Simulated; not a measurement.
# The stack of Zr2COS MXene under 2H-MoSSe, shifted by a third of the diagonal between two gates

Aim: screening and gap of the neutral stack of Zr2COS MXene under 2H-MoSSe, shifted by a third of the diagonal between oppositely charged gates.

Program: an electronic-structure code. Level of theory: plane-wave DFT, PBE-D3(BJ), built-in PAW. Results are calculated unless marked as measured.

This is a report of a sequence of runs, with most program output left out.

## Step 1: The structure

The cell holds 8 atoms: 2 S, 2 Zr, 1 C, 1 O, 1 Se and 1 Mo. Cell: a = 3.269 Å, b = 3.269 Å, c = 54.980 Å, α = 90.0°, β = 90.0°, γ = 120.0°. Regions: layer 1: Zr2COS MXene, 5 atoms (1 S, 2 Zr, 1 C and 1 O); layer 2: 2H-MoSSe, 3 atoms (1 Se, 1 Mo and 1 S). Vacuum lies along c.

## Step 2: Relaxing the slab

The starting cell is a guess, so the in-plane lattice and the atoms are relaxed first, with the slab cut off from its images along the normal.

The input, input.yaml:

```yaml
crystal:
  lattice:
    - [3.2695, 0.0, 0.0]
    - [-1.63475, 2.8314700577, 0.0]
    - [0.0, 0.0, 54.9796940427]
  atoms:
    - { symbol: S, position: [0.3333333333, 0.6666666667, 0.3910534675] }
    - { symbol: Zr, position: [0.6666666667, 0.3333333333, 0.4240183198] }
    - { symbol: C, position: [0.0, 0.0, 0.4476225213] }
    - { symbol: Zr, position: [0.3333333333, 0.6666666667, 0.4712267227] }
    - { symbol: O, position: [0.6666666667, 0.3333333333, 0.4926659403] }
    - { symbol: Se, position: [0.6666666667, 0.3333333333, 0.5472315405] }
    - { symbol: Mo, position: [0.3333333333, 0.6666666667, 0.5801241474] }
    - { symbol: S, position: [0.6666666667, 0.3333333333, 0.6089465325] }
  periodic: [true, true, false]
kpoints:
  mp_grid: { grid: [12, 12, 1] }
hamiltonian:
  xc: pbe
  dispersion: d3bj
scf:
  occupations: { method: fermi_dirac, width: 0.05 }
  convergence: { dr2_threshold: 1.0e-09 }
relax:
  f_tol: 0.004
  max_steps: 90
  cell: {}
output:
  write_potential: true
  write_density: true
  volumetric_format: npy
```

Command:

```sh
> dft run input.yaml --threads 4 --pin off --max-ram 6144MiB --backend cpu --events-out ev --progress --plain --runs-dir out
```

Wall time 5.7 min (4 threads of Arm Neoverse N1, shared host); peak memory 1.3 GiB; 22 min of CPU time.

This run has no spin polarisation, although Mo can carry a moment.

Relaxation path:

```tsv
step	energy less that of the first step (eV)	largest force component (eV/Å)	volume (Å³)
1	0.0000	3.9934	508.97
2	-0.4568	1.8999	516.28
3	-0.6296	0.6315	531.51
4	-0.6718	0.3722	518.13
5	-0.6824	0.0354	521.59
6	-0.6828	0.0153	521.72
7	-0.6829	0.0115	521.40
8	-0.6829	0.0061	521.32
9	-0.6829	0.0006	521.32
10*	-0.6862	0.0014	521.32
11	-0.6862	0.0025	521.51
12*	-0.6862	0.0025	521.51
```

Relaxation steps marked * repeat the geometry before them on a plane-wave basis chosen anew for their cell, so energy and pressure can jump there.

The run keeps the 6 symmetry operations that it works with, so distortions that break them were not tested.

```tsv
cell as run	before	after	change
a (Å)	3.269	3.310	+1.2 %
b (Å)	3.269	3.310	+1.2 %
```

The atoms that moved most (Å, along periodic axes as changes of fractional coordinates times the final cell, across vacuum about the mean position):

```tsv
atom	dx	dy	dz	length
O5	0.000	0.000	-0.175	0.175
Se6	0.000	0.000	0.131	0.131
S1	0.000	0.000	0.117	0.117
Zr4	0.000	0.000	0.088	0.088
S8	0.000	0.000	-0.082	0.082
Zr2	0.000	0.000	-0.058	0.058
C3	0.000	0.000	-0.020	0.020
```

This step gave:

- energy at zero smearing: -21425.9044 eV

The lattice constant a goes from 3.269 to 3.310 Å.

## Step 3: Gated layer, displacement field 0

The slab is cut off from its images along the normal. Two sheets of opposite charge stand for the gates, so the stack stays neutral in a displacement field; barriers ahead of the sheets keep electrons from leaking to them. The uncharged case sets the zero.

The cell differs from the one that the last finished run ended in (c 54.980 → 53.781 Å).

The input, input.yaml:

```yaml
crystal:
  lattice:
    - [3.3095060103, 0.0, 0.0]
    - [-1.6547530052, 2.8661162789, 0.0]
    - [0.0, 0.0, 53.7805989051]
  atoms:
    - { symbol: S, position: [0.3333333333, 0.6666666667, 0.3904753838] }
    - { symbol: Zr, position: [0.6666666667, 0.3333333333, 0.4209290564] }
    - { symbol: C, position: [0.0, 0.0, 0.445753386] }
    - { symbol: Zr, position: [0.3333333333, 0.6666666667, 0.4718993935] }
    - { symbol: O, position: [0.6666666667, 0.3333333333, 0.4889258287] }
    - { symbol: Se, position: [0.6666666667, 0.3333333333, 0.5504015106] }
    - { symbol: Mo, position: [0.3333333333, 0.6666666667, 0.5815695821] }
    - { symbol: S, position: [0.6666666667, 0.3333333333, 0.6095246162] }
  periodic: [true, true, false]
  symmetry: { detect: true }
kpoints:
  mp_grid: { grid: [24, 24, 1] }
  band_path:
    path: [[0, 0, 0], [0.5, 0, 0], [0.33333333, 0.33333333, 0], [0, 0, 0]]
    npoints: 16
hamiltonian:
  xc: pbe
  dispersion: d3bj
scf:
  occupations: { method: fermi_dirac, width: 0.05 }
  convergence: { dr2_threshold: 1.0e-10 }
output:
  forces: true
  eigenvalues: true
  dos: { projected: true, e_range: [-3, 3], de: 0.01 }
  write_potential: true
  write_density: true
  volumetric_format: npy
  elf: true
external_charges:
  - { charge: 0, barrier: 10, axis: 3, height: 35.281, sigma: 0.25 }
  - { charge: 0, barrier: 10, axis: 3, height: 18.5, sigma: 0.25 }
```

Run time: 2.6 min. Hardware: 4 threads; peak memory 1.8 GiB; 10 min of CPU time.

Numbers from this step:

```yaml
energy_at_zero_smearing: -21425.8479 eV
potential_beyond_the_upper_barrier_and_gate_less_the_barrier_from_the_fermi_level: 5.480 eV
```

Running mean over a fixed 2.5 Å (it still follows the layers) of the planar mean; beyond a gate it holds the 10 eV model barrier. Electron's electrostatic potential energy less the Fermi level against z:

```tsv
z (Å)	electron's electrostatic potential energy less the Fermi level (eV)
4	15.9
6	15.9
8	15.9
10	15.9
12	15.9
14	15.9
16	15.9
18	12.9
20	1.50
22	-9.62
24	-9.27
26	-9.10
28	2.06
30	-6.82
32	-10.1
34	2.27
36	13.3
38	15.5
40	15.5
42	15.5
44	15.5
46	15.5
48	15.5
```

The density of states has structure finer than the step of the table below, so its rows give means over 0.2 eV, whole bins alone (the curve runs from -3 to 1.99 eV). Peaks (eV: height): -2.62: 10.3, -2.49: 14.9, -2.25: 10.0, -2.07: 13.0, -1.41: 12.1, 1.54: 13.5, 1.77: 17.0.

Table of density of states by energy, zero at the Fermi level; means over each step:

energy (eV), density of states (states/eV a cell) and a bar:
```
     -2.8        5.4 ###################
     -2.6        7.1 ###########################
     -2.4        7.5 #############################
     -2.2        7.6 #############################
     -2.0        7.9 ##############################
     -1.8        4.8 #################
     -1.6        4.9 #################
     -1.4        6.9 ##########################
     -1.2        3.5 ###########
     -1.0        5.9 ######################
     -0.8        5.2 ###################
     -0.6        2.5 #######
     -0.4        1.2 ##
     -0.2        0.8 
      0.0        0.9 #
      0.2        1.0 #
      0.4        1.0 #
      0.6        1.1 #
      0.8        1.3 ##
      1.0        2.0 #####
      1.2        2.4 #######
      1.4        4.1 ##############
      1.6        5.9 ######################
      1.8        7.3 ###########################
```

Projected DOS per atom over height of the atomic layer and energy from the Fermi level. Layers: S Zr C Zr O Se Mo S from below.

Ten even steps from '0' (0.00 states/eV) to '9' (3.28 states/eV), each cell a mean:
```
01010291
01010271
00010291
01010010
01010000
01010000
01000000
01000000
00000000
00000000
00000010
20000030
40100051
30100162
51200201
40200312
20100312
22200534
23310442
55611100
33411111
22200032
```
Columns: height of the atomic layer (Å) from 21 to 32.8 (not evenly spaced); rows upwards: energy from the Fermi level (eV) from -2.98 to 1.97.

Electronic bands along the path, in eV, zero at the Fermi level:

```tsv
point	band 35	band 36	band 37	band 38	band 39	band 40	band 41	band 42
Γ	-1.17	-0.17	0.30	0.30	1.40	1.40	1.46	2.27
halfway	-1.63	-1.16	-0.95	-0.70	0.43	1.60	1.84	2.35
M	-1.36	-1.34	-0.96	-0.68	-0.10	1.48	1.91	2.43
halfway	-2.19	-2.03	-1.54	-0.70	1.06	1.36	2.23	2.74
K	-2.36	-2.24	-2.16	-0.45	0.93	1.96	2.52	2.52
halfway	-1.78	-1.44	-1.09	-0.97	1.28	1.39	1.68	1.81
Γ	-1.17	-0.17	0.30	0.30	1.40	1.40	1.46	2.27
```

Force by atom:

```tsv
atom	x (eV/Å)	y (eV/Å)	z (eV/Å)	size
S1	0.000	0.000	0.101	0.101
Zr2	0.000	0.000	-0.017	0.017
C3	0.000	0.000	0.004	0.004
Zr4	0.000	0.000	0.007	0.007
O5	0.000	0.000	-0.010	0.010
Se6	0.000	0.000	-0.002	0.002
Mo7	0.000	0.000	-0.009	0.009
S8	0.000	0.000	-0.082	0.082
```

Electrostatic potential energy in the ca plane at fractional y = 0.333, with atoms of Zr and O and Se and S within 0.2 Å of it. With pseudopotentials it is smooth inside the atoms' cores, unlike the true potential.

Ten even steps from '0' (-53 eV) to '9' (3 eV), each cell a mean:
```
99888753357888777778999987556777777557899999
99988620015788886225899875565578873113799999
99987500004788884003899865675578862222689999
99988500004788885104899875665578862222789999
99988741136888877557999886555688875335899999
99888776567888767788999988767777777778899999
98877888788887656788899998888765678889999999
98877888888887655788899998888765578889999999
98888877778887666788999988888876678888999999
```
Columns run along c (16.0 Å, from fractional 0.37 to 0.67 of the cell; values clipped at the 3rd and 97th percentile), rows up along a (3.3 Å). Atoms in or near the plane, at fractional coordinates: Zr at (0.42, 0.67), O at (0.49, 0.67), Se at (0.55, 0.67), S at (0.61, 0.67).

Valence density in the ca plane at fractional y = 0.333, with atoms of Zr and O and Se and S within 0.2 Å of it. It is the smooth field of the valence electrons, not physical close to the nuclei.

Ten steps, logarithmic in the rise over the least value, from '0' (0 e/Å³) to '9' (30 e/Å³), each cell a mean:
```
00000000111133321111112221000012322111122221
00000000001355531000124542000125763211123332
00000000001455541000125663100137985211132133
00000000001355541000125653100136874211123232
00000000011244421100113431000023542111123322
00000001111122211111111110000011221111112211
00000001121111111111221000000000111122111100
00000001221110111212221000000000011122211000
00000001111111111111111100000001111112111110
```
Columns run along c (16.0 Å, from fractional 0.33 to 0.63 of the cell), rows up along a (3.3 Å). Atoms in or near the plane, at fractional coordinates: Zr at (0.42, 0.67), O at (0.49, 0.67), Se at (0.55, 0.67), S at (0.61, 0.67).

ELF in the ca plane at fractional y = 0.333, with atoms of Zr and O and Se and S within 0.2 Å of it. It is the smooth field of the valence electrons, not physical close to the nuclei.

Values, 5 rows by 16 columns, each cell a mean:
```
0.23 0.34 0.52 0.47 0.28 0.21 0.70 0.44 0.41 0.76 0.67 0.25 0.69 0.80 0.65 0.10
0.05 0.11 0.56 0.57 0.11 0.39 0.63 0.57 0.50 0.58 0.51 0.31 0.52 0.58 0.83 0.20
0.23 0.34 0.54 0.48 0.26 0.22 0.70 0.44 0.42 0.76 0.66 0.26 0.69 0.80 0.66 0.11
0.62 0.74 0.28 0.34 0.55 0.24 0.18 0.10 0.11 0.39 0.35 0.24 0.31 0.37 0.13 0.01
0.64 0.75 0.29 0.36 0.56 0.23 0.15 0.09 0.10 0.36 0.33 0.24 0.28 0.34 0.11 0.01
```
Columns run along c (16.0 Å, from fractional 0.37 to 0.67 of the cell), rows up along a (3.3 Å). Atoms in or near the plane, at fractional coordinates: Zr at (0.42, 0.67), O at (0.49, 0.67), Se at (0.55, 0.67), S at (0.61, 0.67).

There is no gap.

## Step 4: Gated layer, displacement field 0.543 V/nm

input.yaml: that of step 3 with these lines changed.

```diff
@@ -30,3 +30,2 @@
   eigenvalues: true
-  dos: { projected: true, e_range: [-3, 3], de: 0.01 }
   write_potential: true
@@ -34,5 +33,6 @@
   volumetric_format: npy
-  elf: true
 external_charges:
   - { charge: 0, barrier: 10, axis: 3, height: 35.281, sigma: 0.25 }
+  - { charge: -0.002846, axis: 3, height: 36.781, sigma: 0.33 }
   - { charge: 0, barrier: 10, axis: 3, height: 18.5, sigma: 0.25 }
+  - { charge: 0.002846, axis: 3, height: 17.0, sigma: 0.33 }
```

Wall time 3.2 min (4 threads); peak memory 1.6 GiB; 13 min of CPU time.

Numbers from this step:

```yaml
energy_at_zero_smearing: -21425.8485 eV
potential_beyond_the_upper_barrier_and_gate_less_the_barrier_from_the_fermi_level: 5.689 eV
```

The electronic bands at the labelled points (eV, zero at the Fermi level):

```tsv
point	band 35	band 36	band 37	band 38	band 39	band 40	band 41	band 42
Γ	-1.17	-0.13	0.30	0.30	1.40	1.40	1.46	2.32
halfway	-1.59	-1.16	-0.90	-0.70	0.43	1.64	1.88	2.39
M	-1.37	-1.30	-0.92	-0.68	-0.10	1.52	1.95	2.43
halfway	-2.18	-2.01	-1.55	-0.66	1.06	1.40	2.28	2.74
K	-2.33	-2.25	-2.15	-0.41	0.97	1.96	2.52	2.57
halfway	-1.78	-1.40	-1.10	-0.93	1.28	1.43	1.68	1.85
Γ	-1.17	-0.13	0.30	0.30	1.40	1.40	1.46	2.32
```

Force by atom:

```tsv
atom	x (eV/Å)	y (eV/Å)	z (eV/Å)	size
S1	0.0000	0.0000	0.0977	0.0977
Zr2	0.0000	0.0000	-0.0080	0.0080
C3	0.0000	0.0000	-0.0030	0.0030
Zr4	0.0000	0.0000	0.0176	0.0176
O5	0.0000	0.0000	-0.0189	0.0189
Se6	0.0000	0.0000	0.0004	0.0004
Mo7	0.0000	0.0000	-0.0088	0.0088
S8	0.0000	0.0000	-0.0832	0.0832
```

There is no gap.

Of the bands kept, 3 cross the Fermi level on this path.

## Step 5: Gated layer, displacement field 1.09 V/nm

input.yaml: that of step 4 with these lines changed.

```diff
@@ -35,4 +35,4 @@
   - { charge: 0, barrier: 10, axis: 3, height: 35.281, sigma: 0.25 }
-  - { charge: -0.002846, axis: 3, height: 36.781, sigma: 0.33 }
+  - { charge: -0.005691, axis: 3, height: 36.781, sigma: 0.33 }
   - { charge: 0, barrier: 10, axis: 3, height: 18.5, sigma: 0.25 }
-  - { charge: 0.002846, axis: 3, height: 17.0, sigma: 0.33 }
+  - { charge: 0.005691, axis: 3, height: 17.0, sigma: 0.33 }
```

The job ended after 3.1 min (4 threads; peak memory 1.6 GiB).

There is no gap.

## Step 6: Gated layer, displacement field 2.17 V/nm

input.yaml: that of step 5 with these lines changed.

```diff
@@ -30,2 +30,3 @@
   eigenvalues: true
+  dos: { projected: true, e_range: [-3, 3], de: 0.01 }
   write_potential: true
@@ -33,6 +34,7 @@
   volumetric_format: npy
+  elf: true
 external_charges:
   - { charge: 0, barrier: 10, axis: 3, height: 35.281, sigma: 0.25 }
-  - { charge: -0.005691, axis: 3, height: 36.781, sigma: 0.33 }
+  - { charge: -0.011383, axis: 3, height: 36.781, sigma: 0.33 }
   - { charge: 0, barrier: 10, axis: 3, height: 18.5, sigma: 0.25 }
-  - { charge: 0.005691, axis: 3, height: 17.0, sigma: 0.33 }
+  - { charge: 0.011383, axis: 3, height: 17.0, sigma: 0.33 }
```

It took 3 min on 4 threads; peak memory 1.8 GiB; 12 min of CPU time.

The density of states has structure finer than the step of the table below, so its rows give means over 0.1 eV, whole bins alone (the curve runs from -3 to 2 eV). Peaks (eV: height): -2.67: 8.69, -2.50: 14.1, -2.04: 12.7, -1.96: 9.40, -1.42: 14.2, 1.64: 13.8, 1.87: 12.2.

Table of density of states by energy, zero at the Fermi level; means over each step:

energy (eV), density of states (states/eV a cell) and a bar:
```
     -2.9        5.0 #############
     -2.8        6.1 #################
     -2.7        6.3 #################
     -2.6        6.3 ##################
     -2.5        9.8 ############################
     -2.4        6.8 ###################
     -2.3        5.5 ###############
     -2.2        5.7 ################
     -2.1        7.6 #####################
     -2.0        8.4 ########################
     -1.9        6.6 ##################
     -1.8        5.6 ###############
     -1.7        5.0 #############
     -1.6        4.9 #############
     -1.5        5.6 ###############
     -1.4        9.1 ##########################
     -1.3        5.0 #############
     -1.2        3.2 #######
     -1.1        3.6 #########
     -1.0        3.7 #########
     -0.9        7.1 ####################
     -0.8        5.9 ################
     -0.7        4.4 ###########
     -0.6        2.9 #######
     -0.5        2.1 ####
     -0.4        1.5 ##
     -0.3        1.0 
     -0.2        1.0 
     -0.1        0.9 
      0.0        1.0 #
      0.1        1.1 #
      0.2        1.0 
      0.3        0.9 
      0.4        1.0 
      0.5        1.0 #
      0.6        1.1 #
      0.7        1.2 #
      0.8        1.3 #
      0.9        1.4 ##
      1.0        1.6 ##
      1.1        2.4 #####
      1.2        2.1 ####
      1.3        2.0 ####
      1.4        1.6 ##
      1.5        3.1 #######
      1.6       10.3 ##############################
      1.7        5.2 ##############
      1.8        4.3 ###########
      1.9        8.0 #######################
```

There is no gap.

(Part 1 of 2 ends here.)

[Logs are printed without paths, hosts, clocks, repeated set-up lines and the standing remarks that a program may print on its own settings, such as how far it seeks lower states.]

[Hosts, paths, dates, database ids (printed as entryN), source tags and the programs' standing remarks are cut or masked in the printed files.]

[Maps of the electrostatic potential energy from the program leave out the sawtooth potential of an applied field or a dipole correction, so their vacuum need not be flat; planar profiles and work functions include it.]

[The density of states shown here was stored with 400 of the rows of the run's finer table, so its peaks can read low, often by over a quarter, or be missed, and its means over a window can be off by a tenth or more.]
